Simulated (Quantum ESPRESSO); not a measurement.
**Carriers in AlGaN2 ([0001] superlattice of 3 + 3 bilayers, cell built by hand)**

Wanted: the gap, valleys, effective masses and constant-relaxation-time transport of AlGaN2 ([0001] superlattice of 3 + 3 bilayers, cell built by hand).

Program: Quantum ESPRESSO 7.5. Level of theory: DFT PBEsol, scalar-relativistic, plane waves, GBRV ultrasoft pseudopotentials. Results are calculated unless marked as measured.

Most raw output is cut from this account.

The structure was built from a prototype and need not be the compound's stable phase.

## 1. The structure

Symmetry: P3m1, No. 156, trigonal system. The conventional cell has a = 3.150 Å, b = 3.150 Å, c = 15.309 Å, α = 90.00°, β = 90.00°, γ = 120.00°. Nearest to Ga lie 4 N at 1.91 to 1.93 Å. Al has 4 N at 1.91 to 1.93 Å nearest. Nearest to Al lie 4 N at 1.91 to 1.93 Å. Nearest to Al lie 4 N at 1.91 to 1.93 Å. Farther neighbours and most contacts between anions are not listed.

Coordinates:

```cif
data_structure
_symmetry_space_group_name_H-M 'P 1'
_symmetry_Int_Tables_number 1
_cell_length_a 3.1500
_cell_length_b 3.1500
_cell_length_c 15.3090
_cell_angle_alpha 90.000
_cell_angle_beta 90.000
_cell_angle_gamma 120.000
_cell_volume 131.55
loop_
_atom_site_label
_atom_site_type_symbol
_atom_site_fract_x
_atom_site_fract_y
_atom_site_fract_z
_atom_site_occupancy
Ga1 Ga 0.33333 0.66667 0.00000 1
Ga2 Ga 0.66667 0.33333 0.16667 1
Ga3 Ga 0.33333 0.66667 0.33333 1
Al4 Al 0.66667 0.33333 0.50000 1
Al5 Al 0.33333 0.66667 0.66667 1
Al6 Al 0.66667 0.33333 0.83333 1
N7 N 0.33333 0.66667 0.12500 1
N8 N 0.66667 0.33333 0.29167 1
N9 N 0.33333 0.66667 0.45833 1
N10 N 0.66667 0.33333 0.62500 1
N11 N 0.33333 0.66667 0.79167 1
N12 N 0.66667 0.33333 0.95833 1
```

## 2. A first look on a coarse mesh

A cheap first run: it tells metal from semiconductor and sets the mesh and the occupations of what follows.

probe.in

```
&control
   calculation = 'scf'
   prefix = 'x'
   outdir = './tmp'
   pseudo_dir = './pseudo'
   tprnfor = .true.
   tstress = .true.
   verbosity = 'high'
/
&system
   ibrav = 0
   nat = 12
   ntyp = 3
   ecutwfc = 45.0
   ecutrho = 270.0
   occupations = 'smearing'
   smearing = 'gaussian'
   degauss = 0.01
/
&electrons
   conv_thr = 1.0d-07
   mixing_beta = 0.7
   electron_maxstep = 100
/
ATOMIC_SPECIES
 Ga     69.7230  Ga.upf
 Al     26.9815  Al.upf
 N      14.0070  N.upf
CELL_PARAMETERS angstrom
     3.150000000    0.000000000    0.000000000
    -1.575000000    2.727980000    0.000000000
     0.000000000    0.000000000   15.309000000
ATOMIC_POSITIONS crystal
 Ga     0.333333000   0.666667000   0.000000000
 Ga     0.666667000   0.333333000   0.166667000
 Ga     0.333333000   0.666667000   0.333333000
 Al     0.666667000   0.333333000   0.500000000
 Al     0.333333000   0.666667000   0.666667000
 Al     0.666667000   0.333333000   0.833333000
 N      0.333333000   0.666667000   0.125000000
 N      0.666667000   0.333333000   0.291667000
 N      0.333333000   0.666667000   0.458333000
 N      0.666667000   0.333333000   0.625000000
 N      0.333333000   0.666667000   0.791667000
 N      0.666667000   0.333333000   0.958333000
K_POINTS automatic
 6 6 2 0 0 0
```

Started as:

```sh
> OMP_NUM_THREADS=1 mpirun -n 4 pw.x -nk 4 -in probe.in > probe.out
```

Elapsed: 2.1 min, on 4 MPI ranks of Arm Neoverse N1, shared host; peak memory 0.17 GiB; 8.4 min of CPU time.

A gap read on the k-mesh alone can miss the band edges.

Numbers from this step:

| Item | Value |
| --- | --- |
| free energy | -18863.0665 eV |
| energy per atom | -1571.9222 eV |
| volume per atom | 10.96 Å³ |
| pressure | -0.5487 GPa |
| gap on the ground-state mesh | 2.630 eV |

Force by atom:

| atom | x (eV/Å) | y (eV/Å) | z (eV/Å) | size |
| --- | --- | --- | --- | --- |
| Ga1 | 0.00 | 0.00 | -0.21 | 0.21 |
| Ga2 | 0.00 | 0.00 | -0.24 | 0.24 |
| Ga3 | 0.00 | 0.00 | -0.15 | 0.15 |
| Al4 | 0.00 | 0.00 | -0.23 | 0.23 |
| Al5 | 0.00 | 0.00 | -0.23 | 0.23 |
| Al6 | 0.00 | 0.00 | -0.33 | 0.33 |
| N7 | 0.00 | 0.00 | 0.23 | 0.23 |
| N8 | 0.00 | 0.00 | 0.21 | 0.21 |
| N9 | 0.00 | 0.00 | 1.18 | 1.18 |
| N10 | 0.00 | 0.00 | 0.24 | 0.24 |
| N11 | 0.00 | 0.00 | 0.23 | 0.23 |
| N12 | 0.00 | 0.00 | -0.70 | 0.70 |

The cell starts near rest (-0.5 GPa), and the mesh shows a gap of 2.63 eV.

## 3. Relaxation

Gaps and masses hang on the geometry, which is therefore relaxed at this level first.

relax.in, as its differences from probe.in of step 2:

```diff
@@ -1,3 +1,3 @@
 &control
-   calculation = 'scf'
+   calculation = 'vc-relax'
    prefix = 'x'
@@ -7,3 +7,5 @@
    tstress = .true.
-   verbosity = 'high'
+   forc_conv_thr = 2.0d-05
+   etot_conv_thr = 1.0d-07
+   nstep = 40
 /
@@ -15,10 +17,14 @@
    ecutrho = 270.0
-   occupations = 'smearing'
-   smearing = 'gaussian'
-   degauss = 0.01
+   occupations = 'fixed'
+   nbnd = 50
 /
 &electrons
-   conv_thr = 1.0d-07
+   conv_thr = 1.0d-11
    mixing_beta = 0.7
    electron_maxstep = 100
+/
+&ions
+/
+&cell
+   press_conv_thr = 0.1
 /
@@ -46,2 +52,2 @@
 K_POINTS automatic
- 6 6 2 0 0 0
+ 9 9 2 0 0 0
```

Started as:

```sh
> OMP_NUM_THREADS=1 mpirun -n 4 pw.x -nk 4 -in relax.in > relax.out
```

Wall time 18 min (4 MPI ranks); peak memory 0.18 GiB.

The steps of the relaxation:

| step | energy less that of the first step (eV) | largest force (eV/Å) | volume (Å³) |
| --- | --- | --- | --- |
| 1 | 0.0000 | 1.1736 | 131.55 |
| 2 | -0.0378 | 0.5324 | 131.28 |
| 3 | -0.0630 | 0.3400 | 131.08 |
| 4 | -0.0827 | 0.3522 | 131.03 |
| 5 | -0.0986 | 0.2981 | 131.02 |
| 6 | -0.1064 | 0.1521 | 131.03 |
| 7 | -0.1086 | 0.0521 | 131.05 |
| 8 | -0.1091 | 0.0376 | 131.06 |
| 9 | -0.1092 | 0.0239 | 131.05 |
| 10 | -0.1093 | 0.0085 | 131.05 |
| 11 | -0.1093 | 0.0025 | 131.05 |
| 12 | -0.1093 | 0.0007 | 131.05 |
| 13 | -0.1093 | 0.0003 | 131.05 |
| 14 | -0.1077 | 0.0003 | 131.05 |

| conventional cell, symmetrised | before | after | change |
| --- | --- | --- | --- |
| a (Å) | 3.150 | 3.148 | -0.1 % |
| b (Å) | 3.150 | 3.148 | -0.1 % |
| c (Å) | 15.309 | 15.273 | -0.2 % |
| volume (Å³/atom) | 10.96 | 10.92 | -0.4 % |

The atoms that moved most (Å, as changes of fractional coordinates times the final cell):

| atom | dx | dy | dz | length |
| --- | --- | --- | --- | --- |
| N9 | 0.000 | 0.000 | 0.110 | 0.110 |
| N12 | 0.000 | 0.000 | -0.088 | 0.088 |
| Al6 | 0.000 | 0.000 | -0.077 | 0.077 |
| Ga1 | 0.000 | 0.000 | -0.067 | 0.067 |
| Ga3 | 0.000 | 0.000 | 0.055 | 0.055 |
| Al4 | 0.000 | 0.000 | 0.050 | 0.050 |
| N8 | 0.000 | 0.000 | 0.041 | 0.041 |
| N10 | 0.000 | 0.000 | 0.039 | 0.039 |

This step gave:

- free energy: -18863.1832 eV
- energy per atom: -1571.9319 eV
- volume per atom: 10.92 Å³
- pressure: -0.004 GPa
- gap on the ground-state mesh: 2.567 eV

The relaxation ends with a largest force of 3.2e-4 eV/Å.

## 4. Ground state

The self-consistent density of the unstrained cell, on which its band runs build.

scf.in

```
&control
   calculation = 'scf'
   prefix = 'x'
   outdir = './tmp'
   pseudo_dir = './pseudo'
   tprnfor = .true.
   tstress = .true.
/
&system
   ibrav = 0
   nat = 12
   ntyp = 3
   ecutwfc = 45.0
   ecutrho = 270.0
   occupations = 'fixed'
   nbnd = 50
/
&electrons
   conv_thr = 1.0d-12
   mixing_beta = 0.7
   electron_maxstep = 100
/
ATOMIC_SPECIES
 Ga     69.7230  Ga.upf
 Al     26.9815  Al.upf
 N      14.0070  N.upf
CELL_PARAMETERS angstrom
     3.147658776    0.000000000    0.000000000
    -1.573829388    2.725952463    0.000000000
     0.000000000    0.000000000   15.273368011
ATOMIC_POSITIONS crystal
 Ga     0.333333333   0.666666667  -0.004385353
 Ga     0.666666667   0.333333333   0.166131537
 Ga     0.333333333   0.666666667   0.336929930
 Al     0.666666667   0.333333333   0.503253490
 Al     0.333333333   0.666666667   0.665886182
 Al     0.666666667   0.333333333   0.828293115
 N      0.333333333   0.666666667   0.123793206
 N      0.666666667   0.333333333   0.294358840
 N      0.333333333   0.666666667   0.465510708
 N      0.666666667   0.333333333   0.627535432
 N      0.333333333   0.666666667   0.790095267
 N      0.666666667   0.333333333   0.952597647
K_POINTS automatic
 9 9 2 0 0 0
```

Started as:

```sh
> OMP_NUM_THREADS=1 mpirun -n 4 pw.x -nk 4 -in scf.in > scf.out
```

The job ended after 3.1 min (4 MPI ranks; peak memory 0.17 GiB).

At this level the gap is 2.57 eV on the k-mesh of the self-consistent run, which can miss the band edges.

## 5. Band mesh and path

A mesh of 18×18×4 points at fixed density shows where the extrema lie and feeds the interpolation.

nscf.in, as its differences from scf.in of step 4:

```diff
@@ -1,3 +1,4 @@
 &control
-   calculation = 'scf'
+  verbosity = 'high'
+   calculation = 'nscf'
    prefix = 'x'
@@ -5,6 +6,5 @@
    pseudo_dir = './pseudo'
-   tprnfor = .true.
-   tstress = .true.
 /
 &system
+  nbnd = 66
    ibrav = 0
@@ -15,5 +15,6 @@
    occupations = 'fixed'
-   nbnd = 50
 /
 &electrons
+  diago_full_acc = .true.
+  diago_thr_init = 1.0d-9
    conv_thr = 1.0d-12
@@ -44,2 +45,2 @@
 K_POINTS automatic
- 9 9 2 0 0 0
+ 18 18 4 0 0 0
```

Started as:

```sh
> OMP_NUM_THREADS=1 mpirun -n 4 pw.x -nk 4 -in nscf.in > nscf.out
```

Elapsed: 5.2 min, on 4 MPI ranks; peak memory 0.11 GiB; 21 min of CPU time.

This step gave:

```
gap on the band mesh : 2.567 eV
```

## 6. Bands along a path

Eigenvalues along a path through the zone show the dispersion between the points of the mesh.

A path through the symmetry points, for the eye.

bands.in, as its differences from nscf.in of step 5:

```diff
@@ -2,3 +2,3 @@
   verbosity = 'high'
-   calculation = 'nscf'
+   calculation = 'bands'
    prefix = 'x'
@@ -44,3 +44,12 @@
  N      0.666666667   0.333333333   0.952597647
-K_POINTS automatic
- 18 18 4 0 0 0
+K_POINTS crystal
+ 75
+   0.000000000  0.000000000  0.000000000 1
+   0.062500000  0.000000000  0.000000000 1
+   0.125000000  0.000000000  0.000000000 1
+   0.187500000  0.000000000  0.000000000 1
+   0.250000000  0.000000000  0.000000000 1
+   0.312500000  0.000000000  0.000000000 1
+   0.375000000  0.000000000  0.000000000 1
+   0.437500000  0.000000000  0.000000000 1
+      [... 67 more points cut here ...]
```

Started as:

```sh
> OMP_NUM_THREADS=1 mpirun -n 4 pw.x -nk 4 -in bands.in > bands.out
```

It took 2.8 min on 4 MPI ranks; peak memory 0.11 GiB.

Electronic bands along the path, in eV, zero at the Fermi or highest occupied level of the dense run; v1 is the highest filled band, c1 the lowest empty one:

| point | v4 | v3 | v2 | v1 | c1 | c2 | c3 | c4 |
| --- | --- | --- | --- | --- | --- | --- | --- | --- |
| Γ | -0.35 | -0.24 | 0.00 | 0.00 | 2.57 | 4.08 | 4.34 | 4.74 |
| halfway | -1.17 | -1.01 | -0.81 | -0.56 | 4.48 | 4.94 | 5.36 | 6.12 |
| M | -1.58 | -1.57 | -1.55 | -1.06 | 4.09 | 4.14 | 4.96 | 5.07 |
| halfway | -2.20 | -1.98 | -1.47 | -1.45 | 4.86 | 4.98 | 5.30 | 6.09 |
| K | -1.86 | -1.84 | -1.67 | -1.65 | 4.65 | 5.97 | 6.04 | 6.65 |
| halfway | -1.18 | -1.16 | -1.14 | -0.96 | 5.02 | 5.42 | 5.93 | 6.37 |
| Γ | -0.35 | -0.24 | 0.00 | 0.00 | 2.57 | 4.08 | 4.34 | 4.74 |
| halfway | -0.34 | -0.34 | 0.00 | 0.00 | 2.70 | 3.80 | 4.51 | 4.78 |
| A | -0.34 | -0.34 | 0.00 | 0.00 | 2.87 | 3.56 | 4.57 | 4.84 |
| halfway | -0.94 | -0.91 | -0.81 | -0.58 | 4.44 | 5.02 | 5.57 | 5.63 |
| L | -1.93 | -1.77 | -1.30 | -1.13 | 4.30 | 4.45 | 4.54 | 4.98 |
| halfway | -1.96 | -1.93 | -1.55 | -1.48 | 4.86 | 5.27 | 5.30 | 5.50 |
| H | -2.50 | -2.46 | -1.43 | -1.36 | 4.89 | 5.24 | 6.46 | 6.60 |
| halfway | -1.45 | -1.19 | -1.00 | -0.88 | 5.01 | 5.52 | 5.95 | 6.04 |
| A | -0.34 | -0.34 | 0.00 | 0.00 | 2.87 | 3.56 | 4.57 | 4.84 |
| jump to L | -1.93 | -1.77 | -1.30 | -1.13 | 4.30 | 4.45 | 4.54 | 4.98 |
| halfway | -1.72 | -1.63 | -1.39 | -1.09 | 4.17 | 4.25 | 4.80 | 5.04 |
| M | -1.58 | -1.57 | -1.55 | -1.06 | 4.09 | 4.14 | 4.96 | 5.07 |
| jump to H | -2.50 | -2.46 | -1.43 | -1.36 | 4.89 | 5.24 | 6.46 | 6.60 |
| halfway | -2.14 | -2.12 | -1.51 | -1.46 | 4.74 | 5.53 | 6.50 | 6.54 |
| K | -1.86 | -1.84 | -1.67 | -1.65 | 4.65 | 5.97 | 6.04 | 6.65 |

The path shows a direct gap of 2.57 eV (valence top at Γ, conduction bottom at Γ).

## 7. Curvature at the band edges

Central differences along 13 directions give the curvature at each extremum. Two step lengths are used, which the caption names.

bands.in: that of step 6 with these lines changed.

```diff
@@ -45,11 +45,11 @@
 K_POINTS crystal
- 75
+ 106
    0.000000000  0.000000000  0.000000000 1
-   0.062500000  0.000000000  0.000000000 1
-   0.125000000  0.000000000  0.000000000 1
-   0.187500000  0.000000000  0.000000000 1
-   0.250000000  0.000000000  0.000000000 1
-   0.312500000  0.000000000  0.000000000 1
-   0.375000000  0.000000000  0.000000000 1
-   0.437500000  0.000000000  0.000000000 1
-      [... 67 more points cut here ...]
+   0.004007724 -0.002003862  0.000000000 1
+   0.000000000  0.003470790  0.000000000 1
+   0.000000000  0.000000000  0.019446656 1
+   0.002833889  0.001037275  0.000000000 1
+   0.002833889 -0.003871164  0.000000000 1
+   0.002833889 -0.001416944  0.013750862 1
+   0.002833889 -0.001416944 -0.013750862 1
+      [... 98 more points cut here ...]
```

Elapsed: 3.5 min, on 4 MPI ranks; peak memory 0.11 GiB.

This step gave:

| Item | Value |
| --- | --- |
| gap | 2.567 eV |
| least direct gap at the extrema | 2.567 eV |

Principal masses from central differences at 0.008 and 0.03 1/Å; none where several bands meet, where no mass tensor could be fitted or where the gap at the point is too small for a parabola; 0.04 and 0.08 1/Å away from Γ, extrapolated to zero step, since the plane-wave count jumps with k. Band extrema:

| band | point | k1 | k2 | k3 | valleys in the zone | degeneracy | E - E_VBM (eV) | direct gap there (eV) | m1 (m_e) | m2 (m_e) | m3 (m_e) | DOS mass of one valley (m_e) | conductivity mass (m_e) | non-parabolicity (1/eV) |
| --- | --- | --- | --- | --- | --- | --- | --- | --- | --- | --- | --- | --- | --- | --- |
| conduction | Γ | 0 | 0 | 0 | 1 | 1 | 2.567 | 2.567 | 0.241 | 0.241 | 0.267 | 0.25 | 0.249 | - |
| valence | Γ | 0 | 0 | 0 | 1 | 2 | 0 | 2.567 | - | - | - | - | - | - |

Cartesian directions of the cell. Directional masses, by row:

| band | point | branch from the edge | offset from the edge (eV) | m along 100 (m_e) | m along 010 (m_e) | m along 001 (m_e) | m along 110 (m_e) | m along 101 (m_e) | m along 011 (m_e) | m along 111 (m_e) |
| --- | --- | --- | --- | --- | --- | --- | --- | --- | --- | --- |
| conduction | Γ | 1 | 0 | 0.242 | 0.242 | 0.267 | 0.242 | 0.253 | 0.253 | 0.249 |
| valence | Γ | 1 | 0 | 1.79 | 1.79 | 53.3 | 1.79 | 3.46 | 3.48 | 2.64 |
| valence | Γ | 2 | 0 | 0.249 | 0.249 | 53.3 | 0.249 | 0.496 | 0.496 | 0.373 |

The band alignment (eV, zero at the valence-band maximum):

|  | energy (eV) |
| --- | --- |
| conduction Γ | 2.57 |
| valence Γ | 0.00 |
| valence Γ | 0.00 |

The refined gap is 2.567 eV, within a few meV of the value on the ground-state mesh.

(Part 1 of 2 ends here.)

[Launcher and loader lines and one remark on files are left out of these logs.]

[Logs are printed without paths, hosts, clocks, repeated set-up lines and the standing remarks that a program may print on its own settings, such as how far it seeks lower states.]

[Hosts, paths, dates, database ids (printed as entryN), source tags and the programs' standing remarks are cut or masked in the printed files.]
